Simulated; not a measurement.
# GeSe2 monolayer (2H): modes against uniaxial strain along a, the zigzag direction, with the width clamped

Wanted: the shifts of the zone-centre modes of GeSe2 monolayer (2H) with strain.

Program: an electronic-structure code. Level of theory: DFT PBE, scalar-relativistic, plane waves, PAW; PAW set soft_1. Results are calculated unless marked as measured.

## (1) The structure

The cell holds 3 atoms: 1 Ge and 2 Se. Its edges and angles: a = 3.600 Å, b = 3.600 Å, c = 30.460 Å, α = 90.0°, β = 90.0°, γ = 120.0°. Vacuum lies along c. The height across the vacuum is the one that the program set for its solve, not the one typed.

## (2) Relaxation

The cell and atoms are relaxed, since residual forces and stress would shift the frequencies. The program lengthens the typed cell of 20.0 Å along the normal to 30.5 Å, as its cut-off of the electrostatics needs, and moves no atom.

input.yaml

```yaml
crystal:
  lattice:
    - [3.6, 0.0, 0.0]
    - [-1.8, 3.11769, 0.0]
    - [0.0, 0.0, 20.0]
  atoms:
    - { symbol: Ge, position: [0.333333, 0.666667, 0.5] }
    - { symbol: Se, position: [0.666667, 0.333333, 0.58325] }
    - { symbol: Se, position: [0.666667, 0.333333, 0.41675] }
  periodic: [true, true, false]
kpoints:
  mp_grid: { grid: [15, 15, 1] }
hamiltonian:
  xc: pbe
  pseudopotentials: { kind: paw, paw: { folder: soft_1 } }
scf:
  occupations: { method: gaussian, width: 0.1 }
output:
  forces: true
  stress: true
  eigenvalues: true
  write_density: true
  write_potential: true
  elf: true
  volumetric_format: npy
relax:
  adjacent_minimum: "off"
  f_tol: 0.005
  max_steps: 80
  cell: { stress_2d_tol: 0.02 }
```

Run with:

```
$ dft run input.yaml --threads 4 --pin off --max-ram 16384MiB --backend cpu --events-out ev --progress --plain --runs-dir out
```

Numbers of over 12 decimals in the logs are rounded to 6 here.

What it wrote:

```text
Warning: crystal.periodic: the lattice vector that does not repeat stood 0.000° off the slab's normal, 20.000 Å along it as the deck builds it. The run solves the slab on a vector along the normal, 30.460 Å long, with every atom where it was (on the deck's vector they left 16.67 Å outside them, and the widest stretch free of ions among them is 1.67 Å). A fractional position that the run reports is one of the run's ce [...]
Warning: the atoms were moved onto the symmetric positions of the space group found under crystal.symmetry.tolerance 1.0e-5 (fractional; no operation is sought that the atoms, as they stand in a round, miss by more than twice it, and no atom is moved by as much as it), and the run uses the moved positions. Before a round's move an operation carried an atom to 4.80e-6 Å from where it should land, the largest such dist [...]
crystal.periodic: the lattice vector that does not repeat stood 0.000° off the slab's normal, 20.000 Å along it as the deck builds it. The run solves the slab on a vector along the normal, 30.460 Å long, with every atom where it was (on the deck's vector they left 16.67 Å outside them, and the widest stretch free of ions among them is 1.67 Å). A fractional position that the run reports is one of the run's cell, which [...]
Engine: dft, aarch64-unknown-linux-gnu
Pseudopotentials: kind: paw
Pseudopotential: Ge, paw, valence charge 14, recommended cutoff 420 eV (normal), soft_1/Ge.paw
Pseudopotential: Se, paw, valence charge 16, recommended cutoff 420 eV (normal), soft_1/Se.paw
Functional definition: PBE
  parameter kappa = 0.804
  parameter beta = 0.066725
  exchange = pbe_x(kappa = kappa, mu = beta*pi^2/3)
  correlation = pbe_c(beta = beta)
Crystal: 3 atoms, lattice volume = 341.873 Å³
Basis set: ecut = 420 eV, 6569 PW (Γ), exchange–correlation on 50×50×432 points (8 copies of the dense FFT grid, shifted against one another)
Bands: 28, of which v1, the nominal top of the filled ones, is band 23 counted from 1 (22 counted from 0)
Symmetry: 12 space group operations
Space group: P-6m2 (ITA 187), of the structure as read, at distance tolerance 7.0e-5 Å
k-points: 27 of 225 (time reversal used)
Non-local potential: Ge, projectors of the file, l = 0: 2, l = 1: 2, l = 2: 3, l = 3: 1
Non-local potential: Se, projectors of the file, l = 0: 2, l = 1: 2, l = 2: 3, l = 3: 1
PAW form: soft (Blöchl's): semilocal exchange-correlation on the pseudo side does not see the compensation charge
PAW one-centre angular grid: Ge, 590 points (default); XC on 64 Gauss nodes
PAW one-centre angular grid: Se, 590 points (default); XC on 64 Gauss nodes
Initial density: superposition of atomic densities (neutral atoms: chi_scale 0, normalization atom)
Initial wavefunctions: pseudopotential atomic-orbital guess
Functional: x = pbe(κ = 0.804, μ = 0.219515), c = pbe(β = 0.066725)
iter 1 solved again at ethr=1.39e-3 eV; its pass at ethr=3.10e-3 eV (dr2=6.40e-1 eV) is discarded
SCF iter   1: F=—  HF=-15232.809921 eV  |F-HF|=—  |Δ(HF+E_count)|=         —  Δρ=1.31e-2  dr2=6.43e-1  ethr=1.39e-3  ⟨swp⟩=1.6  Hψ=5492  notcnv=0
preconditioner: auto → LDOS  [metal: Δε(μ)=0.026 eV  Ē_g=9.621 eV  σ=0.100 eV  W_gap=0.15  n_scr=18 (ndim 8)  ℏωp=8.0 eV  f_vac=0.764  D(μ)=1.61/eV (n_scr^D=8)  β→1.0]
SCF iter   2: F=—  HF=-15232.691101 eV  |F-HF|=—  |Δ(HF+E_count)|=   1.19e-1  Δρ=4.21e-3  dr2=1.03e-1  ethr=1.39e-3  ⟨swp⟩=3.8  Hψ=1498  notcnv=0
SCF iter   3: F=—  HF=-15232.662524 eV  |F-HF|=—  |Δ(HF+E_count)|=   2.86e-2  Δρ=8.29e-4  dr2=4.23e-3  ethr=2.23e-4  ⟨swp⟩=3.3  Hψ=1830  notcnv=0  defer=13
SCF iter   4: F=—  HF=-15232.660624 eV  |F-HF|=—  |Δ(HF+E_count)|=   1.90e-3  Δρ=2.63e-4  dr2=2.59e-4  ethr=9.19e-6  ⟨swp⟩=2.8  Hψ=1355  notcnv=0  defer=13
SCF iter   5: F=—  HF=-15232.660461 eV  |F-HF|=—  |Δ(HF+E_count)|=   1.63e-4  Δρ=7.67e-5  dr2=1.72e-5  ethr=5.62e-7  ⟨swp⟩=3.2  Hψ=1399  notcnv=0  defer=13
SCF iter   6: F=—  HF=-15232.660528 eV  |F-HF|=—  |Δ(HF+E_count)|=   6.75e-5  Δρ=2.75e-5  dr2=4.49e-6  ethr=3.75e-8  ⟨swp⟩=3.3  Hψ=1512  notcnv=0  defer=13
SCF iter   7: F=—  HF=-15232.660530 eV  |F-HF|=—  |Δ(HF+E_count)|=   1.69e-6  Δρ=6.61e-6  dr2=1.58e-7  ethr=9.77e-9  ⟨swp⟩=3.8  Hψ=1603  notcnv=0  defer=13
iter 8 did not close the SCF: its close was put off until two iterations running show no level that it waits for move by more than its bar (scf_convergence_deferred on its scf_iter line)
SCF iter   8: F=-15232.660530 eV  HF=-15232.660530 eV  |F-HF|=1.84e-8  |Δ(HF+E_count)|=   7.79e-8  Δρ=1.27e-6  dr2=6.76e-9  ethr=2.17e-10  ⟨swp⟩=19.8  Hψ=6678  notcnv=0
iter 9 did not close the SCF: its close was put off until two iterations running show no level that it waits for move by more than its bar (scf_convergence_deferred on its scf_iter line)
SCF iter   9: F=-15232.660530 eV  HF=-15232.660530 eV  |F-HF|=1.81e-9  |Δ(HF+E_count)|=   2.05e-8  Δρ=2.65e-7  dr2=2.16e-10  ethr=1.47e-11  ⟨swp⟩=8.8  Hψ=5024  notcnv=0
SCF iter  10: F=-15232.660530 eV  HF=-15232.660530 eV  |F-HF|=7.46e-10  |Δ(HF+E_count)|=   1.57e-9  Δρ=8.26e-8  dr2=1.77e-11  ethr=1.00e-12  ⟨swp⟩=7.0  Hψ=4588  notcnv=0
SCF 1 converged in 10 iterations: F = -15232.660530 eV  dr2 = 1.77e-11
  greatest PAW one-centre occupation: 1.000 electrons in one spin orbital (limit 2), on the Se atom at site 1 (counted from 0), in its partial waves of l = 2
relax step   1: F+E_penalty+E_count = -15232.66053001 eV  Δ(F+E_penalty+E_count) = +0.000e0 eV  max|allowed force component| = 1.102e-1 eV/Å  Δτ_max = 0.0000 Å  P = -1.409 N/m  Ω = 341.873 Å³  fix = [c, alpha, beta]  reactions: c -0.000 N/m  (10 SCF iters, dr2 threshold 1.00e-7 eV, accepted)
Crystal: 3 atoms, lattice volume = 327.600 Å³
Basis set: ecut = 420 eV, 6347 PW (Γ), exchange–correlation on 50×50×432 points (8 copies of the dense FFT grid, shifted against one another)
Initial density: handed on by an earlier stage of this run
Initial wavefunctions: those handed on with the density
iter 1 solved again at ethr=2.42e-5 eV; its pass at ethr=3.10e-3 eV (dr2=1.11e-2 eV) is discarded
SCF iter   1: F=—  HF=-15232.663983 eV  |F-HF|=—  |Δ(HF+E_count)|=         —  Δρ=1.55e-3  dr2=1.22e-2  ethr=2.42e-5  ⟨swp⟩=3.0  Hψ=4782  notcnv=0
preconditioner: auto → LDOS  [metal: Δε(μ)=0.037 eV  Ē_g=9.458 eV  σ=0.100 eV  W_gap=0.21  n_scr=18 (ndim 8)  ℏωp=8.2 eV  f_vac=0.761  D(μ)=2.27/eV (n_scr^D=10)  β→1.0]
SCF iter   2: F=—  HF=-15232.661618 eV  |F-HF|=—  |Δ(HF+E_count)|=   2.36e-3  Δρ=9.23e-4  dr2=4.50e-3  ethr=2.42e-5  ⟨swp⟩=2.5  Hψ=1478  notcnv=0
[...]
iter 1 solved again at ethr=8.89e-6 eV; its pass at ethr=3.10e-3 eV (dr2=4.09e-3 eV) is discarded
SCF iter   1: F=—  HF=-15232.678548 eV  |F-HF|=—  |Δ(HF+E_count)|=         —  Δρ=1.04e-3  dr2=4.34e-3  ethr=8.89e-6  ⟨swp⟩=3.0  Hψ=4524  notcnv=0
preconditioner: auto → LDOS  [insulator: Δε(μ)=0.182 eV  Ē_g=9.489 eV  σ=0.100 eV  W_gap=0.80  n_scr=18 (ndim 8)  ℏωp=8.1 eV  f_vac=0.766  D(μ)=1.15/eV (n_scr^D=6)  ε∞_Penn≈1.7  β→1.0]
SCF iter   2: F=—  HF=-15232.678052 eV  |F-HF|=—  |Δ(HF+E_count)|=   4.96e-4  Δρ=5.74e-4  dr2=2.80e-3  ethr=8.89e-6  ⟨swp⟩=2.9  Hψ=1582  notcnv=0
SCF iter   3: F=—  HF=-15232.677425 eV  |F-HF|=—  |Δ(HF+E_count)|=   6.27e-4  Δρ=1.11e-4  dr2=1.24e-4  ethr=6.08e-6  ⟨swp⟩=3.3  Hψ=1443  notcnv=0
SCF iter   4: F=—  HF=-15232.677408 eV  |F-HF|=—  |Δ(HF+E_count)|=   1.70e-5  Δρ=2.64e-5  dr2=2.27e-6  ethr=2.70e-7  ⟨swp⟩=3.2  Hψ=1258  notcnv=0
SCF iter   5: F=—  HF=-15232.677461 eV  |F-HF|=—  |Δ(HF+E_count)|=   5.30e-5  Δρ=9.58e-6  dr2=2.95e-7  ethr=4.94e-9  ⟨swp⟩=3.0  Hψ=1357  notcnv=0
SCF iter   6: F=—  HF=-15232.677461 eV  |F-HF|=—  |Δ(HF+E_count)|=   8.24e-8  Δρ=2.91e-6  dr2=1.97e-8  ethr=6.40e-10  ⟨swp⟩=2.9  Hψ=1263  notcnv=0
SCF iter   7: F=—  HF=-15232.677461 eV  |F-HF|=—  |Δ(HF+E_count)|=   4.55e-8  Δρ=6.34e-7  dr2=1.51e-9  ethr=4.28e-11  ⟨swp⟩=3.4  Hψ=1579  notcnv=0
SCF iter   8: F=—  HF=-15232.677461 eV  |F-HF|=—  |Δ(HF+E_count)|=   2.19e-9  Δρ=1.29e-7  dr2=3.19e-11  ethr=3.28e-12  ⟨swp⟩=2.9  Hψ=1557  notcnv=0
SCF iter   9: F=-15232.677461 eV  HF=-15232.677461 eV  |F-HF|=3.64e-11  |Δ(HF+E_count)|=  6.22e-10  Δρ=2.67e-8  dr2=1.73e-12  ethr=1.00e-12  ⟨swp⟩=11.3  Hψ=4809  notcnv=0
SCF 3 converged in 9 iterations: F = -15232.677461 eV  dr2 = 1.73e-12
relax step   3: F+E_penalty+E_count = -15232.67746098 eV  Δ(F+E_penalty+E_count) = -1.693e-2 eV  max|allowed force component| = 4.911e-2 eV/Å  Δτ_max = 0.0217 Å  P = -0.746 N/m  Ω = 334.954 Å³  energy of the carried Pulay correction = +1.784e-4 eV  fix = [c, alpha, beta]  reactions: c -0.000 N/m  (9 SCF iters, accepted)
[...]
relax step   4: F+E_penalty+E_count = -15232.68160941 eV  Δ(F+E_penalty+E_count) = -4.148e-3 eV  max|allowed force component| = 3.048e-2 eV/Å  Δτ_max = 0.0020 Å  P = +0.212 N/m  Ω = 328.023 Å³  energy of the carried Pulay correction = +3.609e-4 eV  fix = [c, alpha, beta]  reactions: c +0.000 N/m  (6 SCF iters, dr2 threshold 3.00e-7 eV, accepted)
[...]
relax step   5: F+E_penalty+E_count = -15232.68192648 eV  Δ(F+E_penalty+E_count) = -3.171e-4 eV  max|allowed force component| = 2.265e-4 eV/Å  Δτ_max = 0.0019 Å  P = +0.020 N/m  Ω = 329.262 Å³  energy of the carried Pulay correction = +3.280e-4 eV  fix = [c, alpha, beta]  reactions: c +0.000 N/m  (4 SCF iters, dr2 threshold 6.35e-8 eV, accepted)
Basis set: ecut = 420 eV, 6371 PW (Γ), exchange–correlation on 48×48×432 points (8 copies of the dense FFT grid, shifted against one another)
Initial wavefunctions: pseudopotential atomic-orbital guess (no wavefunctions were taken with the density)
iter 1 solved again at ethr=2.68e-7 eV; its pass at ethr=3.10e-3 eV (dr2=1.23e-4 eV) is discarded
SCF iter   1: F=—  HF=-15232.681575 eV  |F-HF|=—  |Δ(HF+E_count)|=         —  Δρ=1.22e-5  dr2=1.64e-7  ethr=2.68e-7  ⟨swp⟩=5.2  Hψ=6887  notcnv=0
preconditioner: auto → LDOS  [insulator: Δε(μ)=0.164 eV  Ē_g=9.570 eV  σ=0.100 eV  W_gap=0.72  n_scr=18 (ndim 8)  ℏωp=8.2 eV  f_vac=0.765  D(μ)=1.00/eV (n_scr^D=6)  ε∞_Penn≈1.7  β→1.0]
SCF iter   2: F=—  HF=-15232.681607 eV  |F-HF|=—  |Δ(HF+E_count)|=   3.17e-5  Δρ=2.70e-6  dr2=5.75e-8  ethr=3.57e-10  ⟨swp⟩=4.0  Hψ=1912  notcnv=0
SCF iter   3: F=—  HF=-15232.681607 eV  |F-HF|=—  |Δ(HF+E_count)|=   1.67e-8  Δρ=1.47e-6  dr2=1.26e-8  ethr=1.25e-10  ⟨swp⟩=2.9  Hψ=1474  notcnv=0
SCF iter   4: F=—  HF=-15232.681607 eV  |F-HF|=—  |Δ(HF+E_count)|=   5.26e-9  Δρ=3.26e-7  dr2=8.67e-10  ethr=2.73e-11  ⟨swp⟩=3.7  Hψ=1722  notcnv=0
SCF iter   5: F=—  HF=-15232.681607 eV  |F-HF|=—  |Δ(HF+E_count)|=   1.36e-9  Δρ=7.01e-8  dr2=1.82e-11  ethr=1.89e-12  ⟨swp⟩=2.6  Hψ=1434  notcnv=0
SCF iter   6: F=-15232.681607 eV  HF=-15232.681607 eV  |F-HF|=2.24e-10  |Δ(HF+E_count)|=  2.26e-10  Δρ=1.74e-8  dr2=1.53e-12  ethr=1.00e-12  ⟨swp⟩=13.3  Hψ=4783  notcnv=0
SCF 6 converged in 6 iterations: F = -15232.681607 eV  dr2 = 1.53e-12
relax step   6: F+E_penalty+E_count = -15232.68160698 eV  Δ(F+E_penalty+E_count) = +3.195e-4 eV  max|allowed force component| = 1.596e-5 eV/Å  Δτ_max = 0.0000 Å  P = +0.019 N/m  Ω = 329.262 Å³  fix = [c, alpha, beta]  reactions: c +0.000 N/m  stress off target by 1.90e-2 N/m on what of the cell is left free  SCF on the basis re-selected at this cell (its energy is not comparable with the rows above)  (6 SCF iters)
basis re-selected at this cell: Δ(F+E_penalty+E_count) = +3.195e-4 eV, ΔP = -0.001 N/m vs the last step (what re-selecting the basis moved, of the pressure what is left beyond the Pulay correction that the steps carried, after the strain that the cell walked since its last selection, with what the two solves' SCF thresholds leave and, on support functions, any second-order correction that the steps lacked; it is no measure of the basis error at this ecutwfc). The dense FFT grid was sized anew with the basis: this SCF ran on 24×24×216 points, the steps before it on 25×25×216, so part of this shift can come from that change (see relax.cell in the input reference). [rest of the remark cut]
SCF converged after 6 iterations
Free energy (F): -15232.681607 eV
Harris-Foulkes:  -15232.681607 eV  (|F-HF|=2.24e-10)
Internal energy: -15232.676623 eV  (E = F + TS)
E sigma→0 (E₀):  -15232.679115 eV
Entropy (-TS):   -0.004984 eV (-1.661 meV/atom)
Fermi energy:    -5.561195 eV
--- Per-component energies (eV) ---
  E_band       = -1542.892112
  E_kinetic    = 311.526149
  E_local      = -111926.378375  (includes V_loc(G=0)·N_el)
  E_nonlocal   = -490.529923
  E_hartree    = 55737.207936
  E_xc         = -240.149657
  E_vxc        = -243.548678  (∫ρ·V_xc dr)
  E_paw        = -6273.761322  (= ΣΔE_a)
  E_vpaw       = -668.376572  (= ΣTr[D̂ρ^β])
  E_aug_tail   = -0.000722  (compensation charges beyond the density's cutoff)
  E_ewald      = 47649.409291
  E_smearing   = -0.004984  (= −TS)
  E_closure    = 0.000000  (closes the sum)
  Σ components = -15232.681607   (vs F -15232.681607, Δ=0.00e0)
--- Forces (eV/Å), atoms counted from 1 ---
  atom   1  Ge    -0.00000000    -0.00000000     0.00000000
  atom   2  Se    -0.00000000    -0.00000000    -0.00001596
  atom   3  Se    -0.00000000    -0.00000000     0.00001596
  max |Σ_I F_I| component: 8.21e-17 eV/Å
--- 2D stress c σ (N/m, compression-positive) ---
        0.019000      -0.000000       0.000000
        0.000000       0.019000       0.000000
        0.000000       0.000000       0.000000
  P = ½ c Tr σ = 0.0190 N/m
--- Band table (eV; the first three rows and the last of 27) ---
  k-point 0: bands = [... 19 lower, -6.0109, -6.0109, -5.0073, -5.0073, -4.9209, -1.6004 (-1.6004°), -1.6004 (-1.6004°), -1.4671, ... 1 higher]
  k-point 1: bands = [... 19 lower, -6.6541, -6.1275, -5.3852, -5.0661, -4.4949, -1.7907 (-1.7907°), -1.4833 (-1.4833°), -1.1867, ... 1 higher]
  k-point 2: bands = [... 19 lower, -7.6796, -6.4218, -6.1862, -5.2250, -4.1726, -2.1001, -1.2141 (-1.2141°), -0.6995, ... 1 higher]
  k-point 26: bands = [... 19 lower, -9.7516, -9.1680, -8.3334, -5.8946, -5.3361, -3.4114, -0.2875, 0.3995, ... 1 higher]
  ° read free of the cell's end (the report's vacuum.weakly_bound_levels)
--- Relaxed structure (5 steps of the walk, 4 accepted, 1 SCFs on fresh bases) ---
  F+E_penalty+E_count = -15232.68160698 eV   max|allowed force component| = 1.596e-5 eV/Å   (the final SCF, on the basis selected at the relaxed cell)
  cell:  # Å, volume = 329.2617 Å³
    - [3.532973, 0.0, 0.0]
    - [-1.766487, 3.059645, 0.0]
    - [0.0, 0.0, 30.46]
  atoms:
    - { symbol: Ge, position: [0.333333, 0.666667, 0.328299] }
    - { symbol: Se, position: [0.666667, 0.333333, 0.383671] }
    - { symbol: Se, position: [0.666667, 0.333333, 0.272928] }
```

The job ended after 49 s (4 threads of Arm Neoverse V1, shared host; peak memory 0.75 GiB).

The steps of the relaxation:

| step | energy less that of the first step (eV) | largest force component (eV/Å) | volume (Å³) |
| --- | --- | --- | --- |
| 1 | 0.0000 | 0.1102 | 341.87 |
| 2 | -0.0003 | 0.3988 | 327.60 |
| 3 | -0.0169 | 0.0491 | 334.95 |
| 4 | -0.0211 | 0.0305 | 328.02 |
| 5 | -0.0214 | 0.0002 | 329.26 |
| 6* | -0.0211 | 0.0000 | 329.26 |

Relaxation steps marked * repeat the geometry before them on a plane-wave basis chosen anew for their cell, so energy and pressure can jump there. Relaxation step 2 was tried and not accepted.

Forces are held to the 12 operations that the run works with; a distortion that breaks them can't arise in this run.

| cell as run | before | after | change |
| --- | --- | --- | --- |
| a (Å) | 3.600 | 3.533 | -1.9 % |
| b (Å) | 3.600 | 3.533 | -1.9 % |

The atoms that moved most (Å, along periodic axes as changes of fractional coordinates times the final cell, across vacuum about the mean position):

| atom | dx | dy | dz | length |
| --- | --- | --- | --- | --- |
| Se2 | 0.000 | 0.000 | 0.022 | 0.022 |
| Se3 | 0.000 | 0.000 | -0.022 | 0.022 |

Final coordinates:

```xyz
3
Lattice="3.5330 0.0000 0.0000 -1.7665 3.0596 0.0000 0.0000 0.0000 30.4600" Properties=species:S:1:pos:R:3
Ge    0.0000    2.0398   10.0000
Se    1.7665    1.0199   11.6866
Se    1.7665    1.0199    8.3134
```

Numbers from this step:

| Property | Result |
| --- | --- |
| gap on the k-mesh | 0 eV |
| area per atom | 3.603 Å² |

ELF in the ac plane at fractional y = 0.333, with atoms of Se within 0.2 Å of it. It is the smooth field of the valence electrons, not physical close to the nuclei.

Values, 24 rows by 14 columns, each cell a mean:
```
0.00 0.00 0.00 0.00 0.00 0.00 0.00 0.00 0.00 0.00 0.00 0.00 0.00 0.00
0.00 0.00 0.00 0.00 0.00 0.00 0.00 0.00 0.00 0.00 0.00 0.00 0.00 0.00
0.00 0.00 0.00 0.00 0.00 0.00 0.00 0.00 0.00 0.00 0.00 0.00 0.00 0.00
0.00 0.00 0.00 0.00 0.00 0.00 0.00 0.00 0.00 0.00 0.00 0.00 0.00 0.00
0.00 0.00 0.00 0.00 0.00 0.00 0.00 0.00 0.00 0.00 0.00 0.00 0.00 0.00
0.00 0.00 0.00 0.00 0.00 0.00 0.00 0.00 0.00 0.00 0.00 0.00 0.00 0.00
0.00 0.00 0.00 0.00 0.00 0.00 0.00 0.00 0.00 0.00 0.00 0.00 0.00 0.00
0.00 0.00 0.00 0.00 0.00 0.00 0.00 0.00 0.00 0.00 0.00 0.00 0.00 0.00
0.00 0.00 0.00 0.00 0.00 0.00 0.00 0.00 0.00 0.00 0.00 0.00 0.00 0.00
0.00 0.00 0.00 0.00 0.00 0.00 0.00 0.00 0.00 0.00 0.00 0.00 0.00 0.00
0.00 0.00 0.00 0.00 0.00 0.00 0.00 0.00 0.00 0.00 0.00 0.00 0.00 0.00
0.00 0.00 0.00 0.00 0.00 0.00 0.00 0.00 0.00 0.00 0.00 0.00 0.00 0.00
0.01 0.00 0.00 0.00 0.01 0.02 0.04 0.07 0.09 0.10 0.10 0.08 0.05 0.03
0.23 0.07 0.03 0.04 0.16 0.35 0.53 0.65 0.70 0.72 0.71 0.67 0.59 0.46
0.57 0.27 0.11 0.17 0.46 0.70 0.78 0.71 0.53 0.42 0.46 0.65 0.76 0.76
0.45 0.36 0.32 0.33 0.42 0.50 0.54 0.54 0.50 0.46 0.48 0.52 0.54 0.53
0.43 0.37 0.33 0.34 0.41 0.47 0.50 0.49 0.46 0.44 0.45 0.48 0.50 0.49
0.58 0.28 0.12 0.18 0.47 0.70 0.77 0.70 0.51 0.38 0.43 0.63 0.76 0.75
0.27 0.09 0.03 0.05 0.19 0.40 0.58 0.69 0.74 0.76 0.75 0.71 0.64 0.51
0.01 0.00 0.00 0.00 0.01 0.02 0.05 0.09 0.12 0.13 0.13 0.10 0.07 0.04
0.00 0.00 0.00 0.00 0.00 0.00 0.00 0.00 0.00 0.00 0.00 0.00 0.00 0.00
0.00 0.00 0.00 0.00 0.00 0.00 0.00 0.00 0.00 0.00 0.00 0.00 0.00 0.00
0.00 0.00 0.00 0.00 0.00 0.00 0.00 0.00 0.00 0.00 0.00 0.00 0.00 0.00
0.00 0.00 0.00 0.00 0.00 0.00 0.00 0.00 0.00 0.00 0.00 0.00 0.00 0.00
```
Columns run along a (3.5 Å), rows up along c (30.5 Å). Atoms in or near the plane, at fractional coordinates: Se at (0.67, 0.38), Se at (0.67, 0.27).

Electrostatic potential energy in the ac plane at fractional y = 0.333, with atoms of Se within 0.2 Å of it. With pseudopotentials it is smooth inside the atoms' cores, unlike the true potential.

Values in eV, 24 rows by 14 columns, each cell a mean:
```
  0   0   0   0   0   0   0   0   0   0   0   0   0   0
  0   0   0   0   0   0   0   0   0   0   0   0   0   0
  0   0   0   0   0   0   0   0   0   0   0   0   0   0
  0   0   0   0   0   0   0   0   0   0   0   0   0   0
  0   0   0   0   0   0   0   0   0   0   0   0   0   0
  0   0   0   0   0   0   0   0   0   0   0   0   0   0
  0   0   0   0   0   0   0   0   0   0   0   0   0   0
  0   0   0   0   0   0   0   0   0   0   0   0   0   0
  0   0   0   0   0   0   0   0   0   0   0   0   0   0
  0   0   0   0   0   0   0   0   0   0   0   0   0   0
  0   0   0   0   0   0   0   0   0   0   0   0   0   0
  0   0   0   0   0   0   0   0   0   0   0   0   0   0
  0   0   0   0   0   0   0   0   0   0   0   0   0   0
 -1   0   0   0  -1  -1  -1  -2  -3  -4  -3  -3  -2  -1
 -5  -3  -2  -2  -4  -8 -16 -17 -10  -7  -8 -15 -18 -12
 -6  -7  -8  -7  -7  -7  -8 -11 -11 -11 -11 -11 -10  -7
 -7  -8  -8  -8  -7  -6  -7 -10 -11 -11 -11 -10  -8  -7
 -5  -3  -2  -2  -4  -9 -16 -18 -10  -6  -8 -15 -18 -13
 -1  -1   0   0  -1  -1  -2  -3  -4  -5  -5  -4  -3  -2
  0   0   0   0   0   0   0   0   0   0   0   0   0   0
  0   0   0   0   0   0   0   0   0   0   0   0   0   0
  0   0   0   0   0   0   0   0   0   0   0   0   0   0
  0   0   0   0   0   0   0   0   0   0   0   0   0   0
  0   0   0   0   0   0   0   0   0   0   0   0   0   0
```
Columns run along a (3.5 Å; values clipped at the 3rd and 97th percentile), rows up along c (30.5 Å). Atoms in or near the plane, at fractional coordinates: Se at (0.67, 0.38), Se at (0.67, 0.27).

Valence density in the ac plane at fractional y = 0.333, with atoms of Se within 0.2 Å of it. It is the smooth field of the valence electrons, not physical close to the nuclei.

Ten steps, logarithmic in the rise over the least value, from '0' (0 e/Å³) to '9' (24 e/Å³), each cell a mean:
```
00000000000000
00000000000000
00000000000000
00000000000000
00000000000000
00000000000000
00000000000000
00000000000000
00000000000000
00000000000000
00000000000000
00000000000000
00000000000000
00000000111000
10001125899632
11111122344221
11111112233221
10001125899632
00000001111100
00000000000000
00000000000000
00000000000000
00000000000000
00000000000000
```
Columns run along a (3.5 Å), rows up along c (30.5 Å). Atoms in or near the plane, at fractional coordinates: Se at (0.67, 0.38), Se at (0.67, 0.27).

(Continued in part 2 of 3.)

[Logs are printed without paths, hosts, clocks, repeated set-up lines and the standing remarks that a program may print on its own settings, such as how far it seeks lower states.]

[Hosts, paths, dates, database ids (printed as entryN), source tags and the programs' standing remarks are cut or masked in the printed files.]
